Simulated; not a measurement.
# HfB2/SiC/Mg: conductance for both polarities, part 3 of 3

Wanted: the change of resistance of HfB2/SiC/Mg with the barrier's polarity. The lower electrode is HfB2 AlB2(0001), the upper one Mg hcp(0001); the barrier is SiC zinc blende(111) (whole bilayers). In the first transport cell, after relaxation, the nearest pair of electrode and barrier is Hf–C at 2.19 Å, along the normal, at the lower face and Mg–Si at 3.02 Å, at a slant, at the upper one. All share a net of side 3.15 Å, which strains the lower electrode by +0.0 %, the upper one by -1.2 % and the barrier by +1.7 %, against typed lattice constants near PBE's. The first steps treat the bulk electrodes alone.

PBE DFT, plane waves, PAW files (the session's first sound run).

So far, transmission at the Fermi level (a spin, zone mean): step 5 (the open system: T(E), polarity C face on the lower electrode, gap between the …) 5.3e-5; step 6 (conductance, polarity C face on the lower electrode, gap between the electrodes …) 2.3e-4; step 8 (transmission over a wide range of energy, polarity Si face on the lower …) 0.0108. Also channels of the lower lead: step 5 0.340; step 6 0.321; step 8 0.340.

### Step 9. Conductance, polarity Si face on the lower electrode, gap between the electrodes 13.16 Å (continued)

One spin. Open channels, zone mean against energy, zero at the Fermi level:

```tsv
energy (eV)	lower lead	upper lead
-0.260	0.194	0.801
-0.223	0.208	0.861
-0.185	0.208	0.861
-0.147	0.214	0.888
-0.110	0.268	0.854
-0.072	0.268	0.821
-0.035	0.308	0.888
0.003	0.341	0.854
0.040	0.334	0.908
0.077	0.321	0.921
0.115	0.328	0.908
0.152	0.354	0.868
0.190	0.421	0.921
0.228	0.401	0.981
0.265	0.401	1.00
```

Transmission over k1 and k2. At 0.0025 eV from the Fermi level.

Values, 12 rows by 16 columns, each cell a mean:
```
0.000 0.000 0.000 0.003 0.012 0.008 0.000 0.000 0.000 0.000 0.000 0.000 0.000 0.000 0.000 0.000
0.000 0.000 0.000 0.000 0.004 0.013 0.000 0.000 0.000 0.000 0.000 0.000 0.000 0.000 0.000 0.000
0.006 0.003 0.000 0.000 0.000 0.022 0.023 0.000 0.000 0.000 0.000 0.009 0.000 0.000 0.000 0.000
0.006 0.011 0.015 0.015 0.000 0.000 0.038 0.009 0.000 0.000 0.019 0.020 0.008 0.000 0.000 0.000
0.000 0.000 0.000 0.023 0.018 0.038 0.071 0.106 0.052 0.050 0.033 0.006 0.000 0.000 0.000 0.000
0.000 0.000 0.000 0.000 0.000 0.012 0.081 0.130 0.134 0.097 0.009 0.000 0.000 0.000 0.000 0.000
0.000 0.000 0.000 0.000 0.000 0.000 0.044 0.106 0.124 0.115 0.070 0.019 0.000 0.000 0.000 0.000
0.000 0.000 0.000 0.000 0.003 0.027 0.037 0.011 0.031 0.075 0.018 0.015 0.027 0.020 0.005 0.000
0.000 0.000 0.000 0.003 0.012 0.015 0.000 0.000 0.000 0.020 0.015 0.000 0.000 0.002 0.012 0.016
0.000 0.000 0.000 0.000 0.001 0.002 0.000 0.000 0.000 0.000 0.032 0.006 0.000 0.000 0.000 0.003
0.000 0.000 0.000 0.000 0.000 0.000 0.000 0.000 0.000 0.000 0.004 0.019 0.001 0.000 0.000 0.000
0.000 0.000 0.000 0.000 0.000 0.000 0.000 0.000 0.000 0.000 0.000 0.010 0.007 0.000 0.000 0.000
```
Columns: k1 (b1) from -0.5 to 0.467; rows upwards: k2 (b2) from -0.5 to 0.467.

G = 1.0e13 S/m² (1/G = 0.0989 Ω µm²), 39 times the step before of this kind. The largest error estimate is 129 %, from the leads' potential steps. In the worse lead the potential repeats within 137 meV, which the program flags as too much for a lead, so G carries that doubt.

### Step 10. Electroresistance

This step: Tunnel electroresistance (G_up - G_down) / G_down from the conductances of both polarities, PBE DFT, plane waves, PAW files.

No new run: the two polarities are divided.

Numbers from this step:

```yaml
conductance_first_polarity_s_m2: 2.58e11
conductance_second_polarity_s_m2: 1.01e13
electroresistance: -97 %
```

The two conductances carry error estimates of up to 175 % and 129 %, which the ratio inherits.

### Step 11. A check of the settings

This step: PBE DFT, plane waves, PAW files; ballistic transmission by layer matching between semi-infinite leads; changed: crystal.symmetry = {"detect": false}, scf.mixing.preconditioner = "kerker_dos", hamiltonian.hubbard = {"sites": [{"species": "Hf", "l": "d", "u_eff": 3.0}], "double_counting": "fll"}.

System of this step: HfB2/SiC/Mg. The cell holds 35 atoms: 6 Hf, 10 B, 4 C, 4 Si and 11 Mg. Its edges and angles: a = 3.150 Å, b = 3.150 Å, c = 70.161 Å, α = 90.0°, β = 90.0°, γ = 120.0°. Regions: left electrode, 16 atoms (6 Hf and 10 B); barrier, 8 atoms (4 C and 4 Si); right electrode, 11 atoms (11 Mg). Vacuum lies along c.

This run repeats an earlier one, its twin (the spectrum run, 8 atomic planes between the electrodes, C face on the lower electrode), with four settings changed (crystal.symmetry.detect, scf.mixing.preconditioner, hamiltonian.hubbard.sites, hamiltonian.hubbard.double_counting; files written aside). It is meant to test how the run responds to these settings. Where the input is shown as a difference, that is against the step before, not the twin.

The input, input.yaml:

```yaml
crystal:
  lattice:
    - [3.15, 0.0, 0.0]
    - [-1.575, 2.7279800219, 0.0]
    - [0.0, 0.0, 70.1608252226]
  atoms:
    - { symbol: Hf, position: [0.0, 0.0, 0.0997707763] }
    - { symbol: B, position: [0.33333333, 0.66666667, 0.124608573] }
    - { symbol: B, position: [0.66666667, 0.33333333, 0.124608573] }
    - { symbol: Hf, position: [0.0, 0.0, 0.1494463697] }
    - { symbol: B, position: [0.33333333, 0.66666667, 0.1742841663] }
    - { symbol: B, position: [0.66666667, 0.33333333, 0.1742841663] }
    - { symbol: Hf, position: [0.0, 0.0, 0.199121963] }
    - { symbol: B, position: [0.33333333, 0.66666667, 0.2239597597] }
[... 23 atom lines left out ...]
    - { symbol: Mg, position: [0.33333333, 0.66666667, 0.7892577701] }
    - { symbol: Mg, position: [0.66666667, 0.33333333, 0.8262482546] }
    - { symbol: Mg, position: [0.33333333, 0.66666667, 0.8632387391] }
    - { symbol: Mg, position: [0.66666667, 0.33333333, 0.9002292237] }
  symmetry: { detect: false }
kpoints:
  mp_grid: { grid: [12, 12, 1] }
scf:
  occupations: { method: fermi_dirac, width: 0.1 }
  max_iter: 150
  mixing: { preconditioner: kerker_dos }
hamiltonian:
  xc: pbe
  hubbard: { sites: [{ species: Hf, l: d, u_eff: 3.0 }], double_counting: fll }
output:
  transmission:
    kmesh: [12, 12]
    e_range: [-2, 3]
    de: 0.1
    leads: [[6, 9], [29, 31]]
  dos: { projected: true, e_range: [-6, 5], de: 0.05 }
  write_potential: true
  write_density: true
  volumetric_format: npy
```

Run with:

```console
dft run input.yaml --threads 4 --pin off --max-ram 10240MiB --backend cpu --events-out ev --progress --plain --runs-dir out
```

Run time: 24 min. Hardware: 4 threads of Arm Neoverse V1, shared host; peak memory 9.2 GiB.

The run ended with an error after its SCF cycle had converged; no result of it is taken.

The program's message: “Error: transmission: the Hubbard projectors reach 11.5 Å along the current, further than the layers of crystal 0 that repeat its middle period. If it is a lead, lay that much of it and a period more o …”

### Step 12. Summary of results

* conductance, C face on the lower electrode: 2.6e11 S/m²
* conductance, Si face on the lower electrode: 1.0e13 S/m²

The two polarities differ in conductance by a factor of 39, the better conductor being «Si face on the lower electrode», by more than the error estimates. The ratio includes whatever the relaxation rebuilt at the faces. The polarity here is that of growth: the two cells are two junctions, and whether a field could switch one into the other isn't tested. The distance between the electrodes differs too: it is 12.76 against 13.16 Å. The program's largest error estimate on these conductances is 175 %, from the leads' potential steps, in the run that gave 2.6e11 S/m², so that value may be off by a large factor, and what is derived from it shares the doubt. In 2 of these 2 runs a lead's potential steps by more than 25 meV, which the program flags as too much. No spin-orbit coupling, phonons, disorder or image charges enter; the interfaces are ordered, one cell wide and lattice-matched by strain. Semilocal gaps are too small, which can bring a band edge of the barrier nearer to the Fermi level than it is.

[Logs are printed without paths, hosts, clocks, repeated set-up lines and the standing remarks that a program may print on its own settings, such as how far it seeks lower states.]

[Hosts, paths, dates, database ids (printed as entryN), source tags and the programs' standing remarks are cut or masked in the printed files.]
